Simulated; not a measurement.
**Simulated STM of Au(210)**

Wanted: filled- and empty-state images of Au(210).

Main program and level: unnamed code; plane-wave DFT, PBE-D3(BJ), built-in PAW, in the first sound run; inputs show where later runs differ.

Report form: the programs' logs are mostly left out.

## Step 1: Starting point

The cell holds 10 atoms: 10 Au. Cell: a = 4.080 Å, b = 4.997 Å, c = 25.211 Å, α = 90.0°, β = 90.0°, γ = 114.1°. Vacuum lies along c.

## Step 2: Relaxing the slab

The structure is relaxed first, because levels and dipoles at a surface follow the positions of the outer atoms.

Contents of input.yaml:

```yaml
crystal:
  lattice:
    - [4.08, 0.0, 0.0]
    - [-2.04, 4.56157867, 0.0]
    - [0.0, 0.0, 25.2108416134]
  atoms:
    - { symbol: Au, position: [0.1, 0.2, 0.3371565349] }
    - { symbol: Au, position: [0.8, 0.6, 0.3733439716] }
    - { symbol: Au, position: [0.5, 0.0, 0.4095314083] }
    - { symbol: Au, position: [0.2, 0.4, 0.445718845] }
    - { symbol: Au, position: [0.9, 0.8, 0.4819062817] }
    - { symbol: Au, position: [0.6, 0.2, 0.5180937183] }
    - { symbol: Au, position: [0.3, 0.6, 0.554281155] }
    - { symbol: Au, position: [0.0, 0.0, 0.5904685917] }
    - { symbol: Au, position: [0.7, 0.4, 0.6266560284] }
    - { symbol: Au, position: [0.4, 0.8, 0.6628434651] }
kpoints:
  mp_grid: { grid: [8, 6, 1] }
hamiltonian:
  xc: pbe
  dispersion: d3bj
scf:
  occupations: { method: fermi_dirac, width: 0.1 }
  convergence: { dr2_threshold: 1.0e-08 }
efield:
  axis: 3
  dipole_correction: true
  ramp_position: 0.97
  ramp_width: 0.06
relax:
  f_tol: 0.015
  max_steps: 90
  constraints: [{ sites: [0, 1, 2] }]
output:
  write_potential: true
  write_density: true
  volumetric_format: npy
```

Command:

```sh
$ dft run input.yaml --threads 4 --pin off --max-ram 6144MiB --backend cpu --events-out ev --progress --plain --runs-dir out
```

Run time: 63 s. Hardware: 4 threads of Intel Xeon 6975P-C (Granite Rapids), shared host; peak memory 2 GiB; 4.1 min of CPU time.

The steps of the relaxation:

```tsv
step	energy less that of the first step (eV)	largest force component (eV/Å)
1	0.0000	0.5800
2	-0.1098	0.1461
3	-0.1166	0.0339
4	-0.1169	0.0118
```

The atoms that moved most (Å):

```tsv
atom	dx	dy	dz	length
Au9	0.012	0.030	0.241	0.244
Au8	0.010	0.084	0.187	0.205
Au6	0.005	0.008	0.087	0.088
Au5	0.004	0.038	0.078	0.087
Au7	0.005	0.003	0.058	0.058
Au4	0.003	0.026	0.045	0.052
Au10	0.011	-0.005	-0.011	0.017
```

Numbers from this step:

| Quantity | Value |
| --- | --- |
| energy at zero smearing | -131495.9198 eV |
| work function, upper face | 5.061 eV |
| work function, lower face | 4.984 eV |
| dipole along the normal | -0.007898 e·Å |
| step between the vacuum levels | 0.07679 eV |

The relaxation took 4 steps and lowered the energy by 0.12 eV; the largest force on the free atoms ends at 0.012 eV/Å.

The work function of the upper face is 5.06 eV.

## Step 3: Images and spectra

This step: plane-wave DFT, PBE-D3(BJ), built-in PAW; Tersoff-Hamann images.

In the Tersoff-Hamann model the current follows the density of the states between the Fermi level and the bias, at the tip's place. That density is a faint tail, so the mesh is dense, empty bands are added and converged tightly, and narrow windows give the spectrum.

Contents of input.yaml:

```yaml
crystal:
  lattice:
    - [4.08, 0.0, 0.0]
    - [-2.04, 4.56157867, 0.0]
    - [0.0, 0.0, 25.2108416134]
  atoms:
    - { symbol: Au, position: [0.1, 0.2, 0.3371565349] }
    - { symbol: Au, position: [0.8, 0.6, 0.3733439716] }
    - { symbol: Au, position: [0.5, 0.0, 0.4095314083] }
    - { symbol: Au, position: [0.2034224254, 0.4055942536, 0.4475020841] }
    - { symbol: Au, position: [0.9050074036, 0.8082211591, 0.4850066782] }
    - { symbol: Au, position: [0.6020358164, 0.2017358402, 0.5215636908] }
    - { symbol: Au, position: [0.3015001266, 0.6006314241, 0.556569815] }
    - { symbol: Au, position: [0.0116156481, 0.0184616086, 0.5978700912] }
    - { symbol: Au, position: [0.7060896153, 0.4064991286, 0.6362317129] }
    - { symbol: Au, position: [0.402162786, 0.7989486998, 0.6623925358] }
kpoints:
  mp_grid: { grid: [16, 14, 1] }
hamiltonian:
  xc: pbe
  dispersion: d3bj
scf:
  occupations: { method: fermi_dirac, width: 0.05 }
  convergence: { dr2_threshold: 1.0e-09 }
  n_extra_bands: 22
efield:
  axis: 3
  dipole_correction: true
  ramp_position: 0.97
  ramp_width: 0.06
output:
  band_densities:
    - { e_range: [-0.2, 0] }
    - { e_range: [-0.7, 0] }
    - { e_range: [-1.5, 0] }
    - { e_range: [0, 0.2] }
    - { e_range: [0, 0.7] }
    - { e_range: [0, 1.5] }
    - { e_range: [-2.0, -1.8] }
    - { e_range: [-1.8, -1.6] }
    - { e_range: [-1.6, -1.4] }
    - { e_range: [-1.4, -1.2] }
    - { e_range: [-1.2, -1.0] }
    - { e_range: [-1.0, -0.8] }
    - { e_range: [-0.8, -0.6] }
    - { e_range: [-0.6, -0.4] }
    - { e_range: [-0.4, -0.2] }
    - { e_range: [0.2, 0.4] }
    - { e_range: [0.4, 0.6] }
    - { e_range: [0.6, 0.8] }
    - { e_range: [0.8, 1.0] }
    - { e_range: [1.0, 1.2] }
    - { e_range: [1.2, 1.4] }
    - { e_range: [1.4, 1.6] }
    - { e_range: [1.6, 1.8] }
    - { e_range: [1.8, 2.0] }
  band_residual_tolerance: 0.0001
  dos: { projected: true, e_range: [-5, 4] }
  write_potential: true
  write_density: true
  volumetric_format: npy
```

Elapsed: 2 min, on 4 threads; peak memory 5.9 GiB; 7.8 min of CPU time.

This step gave:

* energy at zero smearing: -131495.8903 eV
* work function, upper face: 5.033 eV
* work function, lower face: 4.957 eV
* dipole along the normal: -0.007768 e·Å
* decay constant at -0.2 V: 1.227 Å⁻¹
* decay constant at -0.7 V: 1.232 Å⁻¹
* decay constant at -1.5 V: 1.245 Å⁻¹
* decay constant at +0.2 V: 1.229 Å⁻¹
* decay constant at +0.7 V: 1.231 Å⁻¹
* decay constant at +1.5 V: 1.076 Å⁻¹
* step between the vacuum levels: 0.07552 eV

Tip height over the top atom over a1 and a2. Constant current at the density 7.555e-06 e/Å^3, sample bias +0.2 V.

Ten even steps from '0' (3.23 Å) to '9' (3.72 Å):
```
334455667788888888887766544433
445566778899999999887766554444
556677889999999999887766555444
566778899999999999887766555555
666778899999999988877665555555
667778889999998887766655555555
566777888888887776665554444455
556667777777766665554444444445
455555666666555544443333333444
344444444444444433333333333333
222333333333333332222222222222
111111111222222222222222222211
000000001111222222222222221111
000000001112223333333332221110
000000011223334444444433322110
000011122344455555555544332211
111122334555666666666555433221
222334455667777887777665543332
```
Columns: a1 from 0 to 0.967; rows upwards: a2 from 0 to 0.944.

Tip height over the top atom over a1 and a2. Constant current at the density 2.281e-05 e/Å^3, sample bias +0.7 V.

Ten even steps from '_' (3.26 Å) to '@' (3.70 Å):
```
------==++++****####%%%%%%@@@@@@%%%%%%%%####**++++====------
====++++****####%%%%@@@@@@@@@@@@@@@@%%%%####****++==========
==++++**####%%%%@@@@@@@@@@@@@@@@@@@@%%%%####****++++========
++****####%%%%@@@@@@@@@@@@@@@@@@@@%%%%####****++++++======++
++****####%%%%@@@@@@@@@@@@@@@@@@%%%%####****++++++======++++
******####%%%%%%@@@@@@@@@@%%%%%%######****++++++========++++
++****########%%%%%%%%%%%%######******++++++============++++
++++********############********++++++====================++
==++++++++++++++++++++++++++++==========------------========
--==========================--------------------------------
::::::::::::::::::::::--------------------------------------
....................::::::::::::------------------::::::::::
..______________......::::::::------------------::::::::....
________________....::::::------============------::::......
______________....::------======++++++++======------::....__
________....::::----====++++++**********++++++====--::::....
........::::--====++++******##########******++++==----::::..
::::::----====++****######%%%%%%%%%%######****++++==----::::
```
Columns: a1 from 0 to 0.967; rows upwards: a2 from 0 to 0.944.

Tip height over the top atom over a1 and a2. Constant current at the density 2.843e-05 e/Å^3, sample bias -0.7 V.

Ten even steps from '0' (3.23 Å) to '9' (3.71 Å):
```
445556677888889988887776655544
556677788899999999888776665555
666778889999999999988777666556
677788899999999999888776666666
677788899999999988877766666666
667788888999888887776665555566
666777788888777776665555555555
556666666666666655544444444445
444555555555554444333333333344
333333443333333333222222222333
222222222222222222222222222222
111111111111111111111111111111
000000000001111122222222111110
000000000111222223333222221110
000000111222333444444333322111
111112223344455555555544333221
222233444556666666666655443332
334445556677778887777666554443
```
Columns: a1 from 0 to 0.967; rows upwards: a2 from 0 to 0.944.

Tip height over the top atom over a1 and a2. Constant current at the density 4.543e-05 e/Å^3, sample bias -1.5 V.

Values in Å, 12 rows by 16 columns, each cell a mean:
```
3.48 3.50 3.54 3.57 3.61 3.64 3.65 3.66 3.66 3.65 3.62 3.59 3.55 3.52 3.49 3.47
3.52 3.55 3.59 3.62 3.65 3.68 3.69 3.69 3.68 3.66 3.63 3.60 3.56 3.53 3.51 3.51
3.55 3.59 3.62 3.65 3.67 3.69 3.69 3.69 3.67 3.64 3.61 3.58 3.55 3.53 3.52 3.53
3.55 3.58 3.61 3.64 3.66 3.66 3.66 3.65 3.63 3.60 3.57 3.54 3.52 3.50 3.51 3.52
3.52 3.55 3.57 3.59 3.59 3.60 3.59 3.57 3.55 3.52 3.50 3.47 3.46 3.46 3.47 3.49
3.47 3.49 3.51 3.52 3.52 3.52 3.51 3.49 3.47 3.45 3.43 3.42 3.41 3.42 3.43 3.45
3.39 3.40 3.40 3.41 3.41 3.40 3.40 3.39 3.38 3.37 3.37 3.36 3.36 3.37 3.37 3.38
3.33 3.33 3.32 3.32 3.33 3.33 3.33 3.34 3.34 3.34 3.34 3.34 3.34 3.34 3.34 3.33
3.28 3.27 3.27 3.27 3.29 3.30 3.32 3.34 3.36 3.37 3.37 3.37 3.36 3.34 3.32 3.30
3.29 3.28 3.28 3.30 3.32 3.35 3.38 3.40 3.42 3.43 3.43 3.42 3.40 3.37 3.34 3.31
3.34 3.34 3.36 3.39 3.42 3.46 3.49 3.51 3.52 3.52 3.51 3.49 3.46 3.43 3.39 3.36
3.41 3.42 3.44 3.48 3.52 3.55 3.57 3.59 3.60 3.59 3.57 3.55 3.51 3.48 3.44 3.41
```
Columns: a1 from 0 to 0.967; rows upwards: a2 from 0 to 0.944.

Density over a1 and a2. Constant height 3.5 Å over the top atom, sample bias -0.7 V.

Ten even steps from '0' (1.62 × 1e-5 e/Å³) to '9' (4.94 × 1e-5 e/Å³):
```
233344556677788887766554433332
334455667888999988876655443333
445566788999999998876655444444
455667789999999988776554444444
455667888999998877665544444444
455667778888877766554443333344
445556666666665554443333333333
334444555554444433332222222233
223333333333332222222111122222
112222222222211111111111111111
111111111111111111111111111111
000000000000000000000000000000
000000000000000001111100000000
000000000000011111111111100000
000000000111112222222221111000
000001111222233333333322211110
111112223334444555444433322111
222223344555666666655544332222
```
Columns: a1 from 0 to 0.967; rows upwards: a2 from 0 to 0.944.

Table of local density of states 4 A over the top atom by energy, zero at the Fermi level; values in e/(Å³ eV):

```tsv
energy (eV)	mean over the cell	over Au (atom 10)
-1.90	5.5e-6	1.0e-5
-1.70	4.4e-6	9.7e-6
-1.50	2.3e-6	3.6e-6
-1.30	2.3e-6	3.5e-6
-1.10	1.8e-6	2.8e-6
-0.90	7.5e-6	1.1e-5
-0.70	1.4e-5	2.1e-5
-0.50	1.5e-5	2.2e-5
-0.30	1.4e-5	2.3e-5
-0.10	1.0e-5	1.6e-5
0.10	1.1e-5	1.8e-5
0.30	5.9e-6	9.3e-6
0.50	1.3e-5	2.0e-5
0.70	8.7e-6	1.2e-5
0.90	3.1e-5	4.4e-5
1.10	4.4e-5	6.2e-5
1.30	6.5e-5	9.3e-5
1.50	5.0e-5	7.6e-5
1.70	9.9e-5	1.5e-4
1.90	5.3e-5	9.5e-5
```

States from -0.2 to 0 eV. The planar mean of the window's density by height over the top atom:

```tsv
height over the top atom (Å)	planar mean of the window's density (e/Å³)
1.50	6.5e-4
1.75	3.9e-4
2.00	2.3e-4
2.25	1.3e-4
2.50	7.3e-5
2.75	4.1e-5
3.00	2.3e-5
3.25	1.2e-5
3.50	6.8e-6
3.75	3.7e-6
4.00	2.0e-6
4.25	1.1e-6
4.50	5.8e-7
4.75	3.1e-7
5.00	1.7e-7
5.25	9.0e-8
5.50	4.8e-8
5.75	2.6e-8
6.00	1.4e-8
6.25	7.3e-9
6.50	3.9e-9
6.75	2.1e-9
7.00	1.1e-9
```

Projected DOS per atom over height of the atomic layer and energy from the Fermi level. Layers: Au Au Au Au Au Au Au Au Au Au from below.

Ten even steps from '0' (0.08 states/eV) to '9' (4.19 states/eV), each cell a mean:
```
0000000000
0000000000
0000000000
0000000000
0000000000
0000000000
0000000000
0000000000
0000000000
0000000000
0000000000
0000000000
0000000000
2221111223
8655665568
9645335468
7443444466
6553443555
6534333354
6655554456
3564564555
2555446654
```
Columns: height of the atomic layer (Å) from 8.5 to 16.7 (not evenly spaced); rows upwards: energy from the Fermi level (eV) from -4.97 to 3.92.

Band density in the ca plane at fractional y = 0.000, with atoms of Au within 0.2 Å of it.

Ten steps, logarithmic in the rise over the least value, from '0' (0.00 × 1e-2 Å⁻³) to '9' (2.08 × 1e-2 Å⁻³), each cell a mean:
```
01234666544334445666544568985443322100000000
00134566554444445555544567765444432110000000
00123455544556654444444556654555543210000000
00112344444677765445555555444556654210000000
00012233334689865445665544434456654321000000
00011233334699865445665544333456654321000000
00012334434788765445665554444566654310000000
00123445444567655444555555554556543210000000
00123556554455554555444566765455443210000000
01134566654344445566544568885444332100000000
01234666544333445676544468985433322100000000
```
Columns run along c (16.0 Å, from fractional 0.23 to 0.86 of the cell), rows up along a (4.1 Å). Atoms in or near the plane, at fractional coordinates: Au at (0.41, 0.50), Au at (0.60, 0.01).

Band density in the ca plane at fractional y = 0.000, with atoms of Au within 0.2 Å of it.

Values in units of 1e-2 Å⁻³, 6 rows by 16 columns, each cell a mean:
```
0.1 0.5 1.4 0.7 0.4 0.6 1.1 0.7 1.0 3.6 1.2 0.5 0.2 0.0 0.0 0.0
0.0 0.3 0.8 0.6 1.4 1.1 0.6 0.7 0.7 1.0 0.7 1.0 0.5 0.1 0.0 0.0
0.0 0.1 0.3 0.6 4.4 2.6 0.6 1.0 0.7 0.4 0.5 1.4 0.8 0.1 0.0 0.0
0.0 0.1 0.4 0.6 3.6 2.4 0.6 1.0 0.7 0.4 0.6 1.3 0.7 0.1 0.0 0.0
0.0 0.3 1.0 0.7 0.9 0.8 0.7 0.7 0.8 1.5 0.8 0.8 0.4 0.1 0.0 0.0
0.1 0.6 1.5 0.7 0.3 0.5 1.2 0.7 0.9 4.6 1.2 0.4 0.2 0.0 0.0 0.0
```
Columns run along c (16.0 Å, from fractional 0.23 to 0.86 of the cell), rows up along a (4.1 Å). Atoms in or near the plane, at fractional coordinates: Au at (0.41, 0.50), Au at (0.60, 0.01).

Band density in the ca plane at fractional y = 0.000, with atoms of Au within 0.2 Å of it.

Ten steps, logarithmic in the rise over the least value, from '0' (0.00 Å⁻³) to '9' (0.21 Å⁻³), each cell a mean:
```
00123555543322334555433479986433321100000000
00123455543333334454433468775444332100000000
00112344443455544444444455554455443210000000
00012233334677754334444433333466543210000000
00011223334789864334554433223466654210000000
00011223334799864334554432223466554210000000
00011233334788864334554433333566553210000000
00012344444566654334444444444455543210000000
00123455543344444444433467665444432100000000
00123555543333334555433578886443322100000000
00124555543222334565433469986433221100000000
```
Columns run along c (16.0 Å, from fractional 0.23 to 0.86 of the cell), rows up along a (4.1 Å). Atoms in or near the plane, at fractional coordinates: Au at (0.41, 0.50), Au at (0.60, 0.01).

By hand: a state at energy E under a flat barrier decays with κ = 0.512 √(barrier in eV) Å⁻¹. For the window at +0.2 V the mean barrier is 5.03 − (+0.10) = 4.93 eV, so κ = 1.14 Å⁻¹ for states at the zone centre; the fit gives 1.23 Å⁻¹. It is larger, as for states with momentum along the surface, which decay faster.

Over the biases and setpoints the corrugation runs from 0.44 to 0.50 Å.

## Step 4: Another functional: hamiltonian.xc = "lda"

This step: plane-wave DFT, LDA, built-in PAW; Tersoff-Hamann images, but for the change named below.

The geometry is kept and the functional is LDA; other changes against the main runs: but for the change named below files and no dispersion term, which doesn't act on the electrons.

input.yaml, the sections that differ from step 3:

```yaml
hamiltonian:
  xc: lda
output:
  band_densities: [{ e_range: [-0.7, 0] }, { e_range: [0, 0.7] }]
  write_potential: true
  write_density: true
  volumetric_format: npy
# crystal, kpoints, scf, efield: as in step 3
```

The job ended after 1.8 min (4 threads; peak memory 6 GiB).

Numbers from this step:

```yaml
energy_at_zero_smearing: -128645.7762 eV
work_function_upper_face: 5.441 eV
work_function_lower_face: 5.361 eV
dipole_along_the_normal: -0.008303 e·Å
decay_constant_at_minus_0p7_v: 1.283 Å⁻¹
decay_constant_at_plus_0p7_v: 1.285 Å⁻¹
step_between_the_vacuum_levels: 0.08072 eV
```

Tip height over the top atom over a1 and a2. Constant current at the density 2.532e-05 e/Å^3, sample bias -0.7 V.

Values in Å, 12 rows by 16 columns, each cell a mean:
```
3.48 3.50 3.54 3.57 3.61 3.64 3.66 3.66 3.66 3.65 3.62 3.59 3.55 3.52 3.49 3.48
3.53 3.56 3.59 3.63 3.66 3.68 3.69 3.69 3.68 3.66 3.64 3.60 3.57 3.53 3.51 3.51
3.56 3.59 3.62 3.65 3.68 3.69 3.70 3.69 3.67 3.65 3.62 3.58 3.55 3.53 3.52 3.53
3.56 3.59 3.62 3.64 3.66 3.67 3.67 3.65 3.63 3.61 3.57 3.54 3.52 3.51 3.51 3.53
3.52 3.55 3.57 3.59 3.60 3.60 3.59 3.57 3.55 3.53 3.50 3.48 3.47 3.47 3.48 3.50
3.47 3.49 3.51 3.52 3.52 3.52 3.50 3.49 3.47 3.45 3.43 3.42 3.42 3.42 3.43 3.45
3.39 3.39 3.40 3.40 3.40 3.40 3.39 3.38 3.37 3.37 3.36 3.36 3.36 3.36 3.37 3.38
3.32 3.32 3.32 3.32 3.32 3.32 3.32 3.33 3.33 3.34 3.34 3.34 3.34 3.33 3.33 3.32
3.27 3.26 3.25 3.26 3.27 3.29 3.31 3.33 3.35 3.36 3.36 3.36 3.35 3.33 3.31 3.29
3.28 3.27 3.27 3.29 3.31 3.34 3.37 3.40 3.41 3.42 3.42 3.41 3.39 3.36 3.33 3.30
3.34 3.34 3.35 3.38 3.42 3.45 3.48 3.51 3.52 3.52 3.51 3.49 3.46 3.42 3.39 3.36
3.40 3.41 3.44 3.47 3.51 3.55 3.57 3.59 3.60 3.59 3.57 3.55 3.51 3.47 3.44 3.41
```
Columns: a1 from 0 to 0.967; rows upwards: a2 from 0 to 0.944.

Tip height over the top atom over a1 and a2. Constant current at the density 1.842e-05 e/Å^3, sample bias +0.7 V.

Ten even steps from '0' (3.27 Å) to '9' (3.69 Å):
```
333455667788899988887765544333
445566778899999999887766544433
455677889999999999887765554444
566778899999999998877665544445
566778899999999988776655544455
666778888999988877766555444455
566777788888877766655544444455
556666777776666655544444444445
455555555555555444443333334444
344444444444443333333333333333
222222222222233333333333333332
111111111112222233333333222222
100000001111222333333333222211
000000001112233344444333322110
000000011223344455554443322110
000011223344555666655544332211
111122344556667777766655433221
222334456677788888777665443322
```
Columns: a1 from 0 to 0.967; rows upwards: a2 from 0 to 0.944.

The work function comes to 5.44 eV, +0.41 eV from the first level.

## Step 5: Another functional: hamiltonian.xc = "rpbe"

This step: plane-wave DFT, RPBE, built-in PAW; Tersoff-Hamann images, but for the change named below.

The geometry is kept and the functional is RPBE; other changes against the main runs: but for the change named below files and no dispersion term, which doesn't act on the electrons.

Edit input.yaml of step 4 so:

```diff
@@ -19,3 +19,3 @@
 hamiltonian:
-  xc: lda
+  xc: rpbe
 scf:
```

Elapsed: 1.9 min, on 4 threads; peak memory 6 GiB; 7.4 min of CPU time.

Numbers from this step:

* energy at zero smearing: -131632.9697 eV
* work function, upper face: 4.856 eV
* work function, lower face: 4.782 eV
* dipole along the normal: -0.007610 e·Å
* decay constant at -0.7 V: 1.207 Å⁻¹
* decay constant at +0.7 V: 1.204 Å⁻¹
* step between the vacuum levels: 0.07399 eV

Tip height over the top atom over a1 and a2. Constant current at the density 3.300e-05 e/Å^3, sample bias -0.7 V.

Ten even steps from '0' (3.23 Å) to '9' (3.71 Å):
```
445556677888889888887776655544
556677788899999999888776665555
666778889999999999988777666666
677788899999999999888776666666
677788899999999988877766666666
677788888999888887776665555566
666777788888777776665555555555
556666667766666655544444444455
445555555555554444433333333344
333334444333333333222222222333
222222222222222222222222222222
111111111111111111111111111111
000000000001111122222222111110
000000000111222223333222221110
000000111222333444444333322111
111112223344455555555544333221
222233444556666666666655443332
334445566677778887777666554443
```
Columns: a1 from 0 to 0.967; rows upwards: a2 from 0 to 0.944.

Tip height over the top atom over a1 and a2. Constant current at the density 2.647e-05 e/Å^3, sample bias +0.7 V.

Ten even steps from '0' (3.25 Å) to '9' (3.70 Å):
```
334455667788899988887765544333
445566778899999999887766544444
555677889999999999887766554444
566778899999999998877665554445
566778899999999988776655544555
667778889999988877766555444555
566777888888877766655544444455
556666777777666655544444444445
455555555555555444444333344444
444444444444444333333333333333
333222223333333333333333333333
211111111122222233333333322222
100000001112222333333333222211
000000001122233344444433322111
000000011233344455554443332110
000011223344555666655554432211
111122344556667777766655433221
222334456677788888777665543322
```
Columns: a1 from 0 to 0.967; rows upwards: a2 from 0 to 0.944.

The work function comes to 4.86 eV, -0.18 eV from the first level.

(Continued in part 2 of 2.)

[Logs are printed without paths, hosts, clocks, repeated set-up lines and the standing remarks that a program may print on its own settings, such as how far it seeks lower states.]

[Hosts, paths, dates, database ids (printed as entryN), source tags and the programs' standing remarks are cut or masked in the printed files.]
